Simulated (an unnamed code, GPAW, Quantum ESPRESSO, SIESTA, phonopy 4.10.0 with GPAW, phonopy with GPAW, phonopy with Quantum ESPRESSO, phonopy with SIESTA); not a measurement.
# BaTlI3 (Pm-3m): zone-centre modes from displaced atoms, part 2 of 2

Aim: the zone-centre modes of BaTlI3 (Pm-3m) from the forces on displaced atoms, in more than one program.

Quantum ESPRESSO 7.5; DFT LDA, scalar-relativistic, plane waves, PseudoDojo norm-conserving pseudopotentials (first level; the others are named where they enter).

So far, highest optical zone-centre mode (no LO-TO term) (cm⁻¹): step 5 (force constants by phonopy, Quantum ESPRESSO LDA (own cell)) 148; step 7 (from forces to phonons, SIESTA LDA DZP) 174.

The structure was built from a prototype and need not be the compound's stable phase.

### Step 9. Forces on displaced atoms, GPAW LDA dzp

Atomic orbitals (dzp) on a grid make a smaller and less complete basis than plane waves.

This step: DFT LDA, scalar-relativistic, numerical atomic orbitals (dzp), GPAW PAW setups (GPAW 26.7.0).

forces.py reads:

```python
import os
import numpy as np
from ase.io import read, write
from gpaw import GPAW, FermiDirac
from glob import glob
from ase.parallel import parprint, world

def calculator(label):
    return GPAW(mode='lcao', basis='dzp', h=0.14, xc='LDA', kpts={'size': (4, 4, 4), 'gamma': True},
                occupations=FermiDirac(0.01), convergence={'density': 1e-7}, maxiter=200, txt=label + '.txt')

forces = []
for name in sorted(glob('POSCAR-*')):
    atoms = read(name, format='vasp')
    atoms.calc = calculator(name.replace('POSCAR', 'disp'))
    forces.append(atoms.get_forces())
    parprint(name, 'energy', round(atoms.get_potential_energy(), 6), 'eV  largest force', round(float(abs(forces[-1]).max()), 5), 'eV/A', flush=True)
if world.rank == 0:
    np.save('forces.npy', np.array(forces))
```

POSCAR reads:

```
Tl Ba I 
 1.0000000000000000
     6.4684498999999969    0.0000000000000000    0.0000000000000000
     0.0000000000000000    6.4684498999999969    0.0000000000000000
     0.0000000000000000    0.0000000000000000    6.4684498999999969
 Tl  Ba  I  
   1   1   3
Direct
  0.0000000000000000  0.0000000000000000  0.0000000000000000
  0.5000000000000000  0.5000000000000000  0.5000000000000000
  0.5000000000000000  0.5000000000000000  0.0000000000000000
  0.5000000000000000  0.0000000000000000  0.5000000000000000
  0.0000000000000000  0.5000000000000000  0.5000000000000000
```

displace.py reads:

```python
import phonopy
from phonopy.interface.calculator import read_crystal_structure, write_supercells_with_displacements

cell, info = read_crystal_structure('POSCAR', interface_mode='vasp')
ph = phonopy.Phonopy(cell, supercell_matrix=[1, 1, 1], primitive_matrix='P')
ph.generate_displacements(distance=0.02)
write_supercells_with_displacements('vasp', ph.supercell, ph.supercells_with_displacements)
ph.save('phonopy_disp.yaml')
print(len(ph.supercells_with_displacements), 'displaced supercells of', len(ph.supercell), 'atoms')
```

Launch:

```console
> python displace.py
> mpirun -n 2 gpaw python forces.py
```

Numbers from this step:

| Property | Result |
| --- | --- |
| net force left over, by displaced cell | 0.0074, 0.0152, 0.00924 eV/Å |

The largest force components lie between 0.0089 and 0.12 eV/Å. The forces don't sum to zero: up to 0.015 eV/Å is left over, a ripple of the grid that the frequencies inherit.

### Step 10. Force constants by phonopy, GPAW LDA dzp

phonons.py reads:

```python
import numpy as np
import phonopy

ph = phonopy.load('phonopy_disp.yaml', produce_fc=False, is_nac=False)
f = np.load('forces.npy')
ph.forces = f - f.mean(axis=1, keepdims=True)
ph.produce_force_constants()
ph.symmetrize_force_constants()
ph.run_qpoints([[0, 0, 0]])
print('THz', np.round(ph.qpoints.frequencies[0], 3))
ph.set_irreps([0, 0, 0], degeneracy_tolerance=0.05)
ph.show_irreps()
```

Launch:

```console
> python phonons.py
```

Numbers from this step:

```
highest optical zone-centre mode (no LO-TO term) : 151.6 cm⁻¹
lowest optical zone-centre mode                  : -52.77 cm⁻¹
```

No LO-TO term; unit eigenvectors of the mass-weighted matrix. The modes at Γ (shares of kinetic energy by element, %) (negative means imaginary):

```
mode  frequency (cm⁻¹)  Tl %  Ba %  I %
   1             -52.8     0     0  100
   2             -52.8     0     0  100
   3             -52.8     0     0  100
   4             -52.3    21    10   69
   5             -52.3    21    10   69
   6             -52.3    21    10   69
   7             -26.1    51    28   20
   8             -26.1    51    28   20
   9             -26.1    51    28   20
  10               0.0    28    19   53
  11               0.0    28    19   53
  12               0.0    28    19   53
  13             151.6     0    42   58
  14             151.6     0    42   58
  15             151.6     0    42   58
```

The highest optical mode goes from 148 cm⁻¹ in the first level to 152 cm⁻¹ in the same cell.

### Step 11. Side by side: Quantum ESPRESSO LDA PseudoDojo 62 (own cell) and GPAW LDA dzp

Modes are paired by rank here, not by symmetry.

Numbers from this step:

```yaml
root_mean_square_difference: 21.13 cm⁻¹
largest_difference: 37.42 cm⁻¹
```

Mode numbers are those of the first run; the acoustic modes at Γ are left out. Frequencies side by side, by row:

```
q (reciprocal lattice)  mode  Quantum ESPRESSO LDA PseudoDojo 62 (own cell) (cm⁻¹)  GPAW LDA dzp (cm⁻¹)
                 0 0 0     1                                                 -44.8               -52.77
                 0 0 0     2                                                 -44.8               -52.77
                 0 0 0     3                                                 -44.8               -52.77
                 0 0 0     4                                                -34.62                -52.3
                 0 0 0     5                                                -34.62                -52.3
                 0 0 0     6                                                -34.62                -52.3
                 0 0 0    10                                                 11.32                -26.1
                 0 0 0    11                                                 11.32                -26.1
                 0 0 0    12                                                 11.32                -26.1
                 0 0 0    13                                                 148.4                151.6
                 0 0 0    14                                                 148.4                151.6
                 0 0 0    15                                                 148.4                151.6
```

The largest difference on the solved modes is 37.4 cm⁻¹, 25 % of the first level's highest frequency, between 11 and 26i cm⁻¹ as paired by rank.

### Step 12. All levels side by side

Results are set side by side.

Optical modes at the zone centre, no LO-TO term. Levels:

```
                                        level  volume (Å³/atom)  highest (cm⁻¹)  median (cm⁻¹)  lowest optical (cm⁻¹)  imaginary modes
Quantum ESPRESSO LDA PseudoDojo 62 (own cell)             54.13           148.4          -11.6                  -44.8                6
                               SIESTA LDA DZP             54.13           173.9          -34.9                  -63.9                9
                                 GPAW LDA dzp             54.13           151.6          -39.2                  -52.8                9
```

The highest mode spans 148.4 to 173.9 cm⁻¹ over the rows.

### Step 13. Results

- space group after relaxation: Pm-3m
- highest and lowest optical mode, Quantum ESPRESSO LDA PseudoDojo 62 (own cell): 148 and -45 cm⁻¹
- highest and lowest optical mode, SIESTA LDA DZP: 174 and -64 cm⁻¹
- highest and lowest optical mode, GPAW LDA dzp: 152 and -53 cm⁻¹
- highest optical zone-centre mode (no LO-TO term) (first level): 148.4 cm⁻¹

With Quantum ESPRESSO LDA the optical modes of BaTlI3 at the zone centre run from 45i to 148 cm⁻¹, so the structure is a saddle point at this level. Without the LO-TO term the highest polar mode is the transverse one. In the first level's cell, GPAW LDA dzp misses Quantum ESPRESSO LDA PseudoDojo 62 by 14 %, and SIESTA LDA DZP, the farthest, misses it by 16 % of its highest frequency (root mean square). SIESTA LDA DZP and GPAW LDA dzp stand 8.7 % apart by the same measure, nearer to each other than either is to the first. Imaginary modes count as negative numbers here; near zero a small change of the force constants moves a frequency far, so these shares overstate differences in soft modes and another measure could rank the levels otherwise. The forces of GPAW LDA dzp don't sum to zero, a ripple of the grid, which takes part in the differences above. Where modes are paired by rank, a crossing of modes can hide larger changes than these shares show. Every level has imaginary modes at the zone centre, so this structure is a saddle point. No LO-TO term was added to the displaced-cell results, so polar modes near Γ lack their splitting. These are harmonic frequencies at zero temperature: anharmonic shifts and linewidths and thermal expansion are left out. Spin-orbit coupling is left out, which can matter for the heavy elements here. The unnamed code's run uses PAW files made for PBE under another functional. The structure is a hypothetical one, built on a prototype.

[Host names and launcher messages were left out of these logs when they were recorded.]

[Logs are printed without paths, hosts, clocks, repeated set-up lines and the standing remarks that a program may print on its own settings, such as how far it seeks lower states.]

[Hosts, paths, dates, database ids (printed as entryN), source tags and the programs' standing remarks are cut or masked in the printed files.]
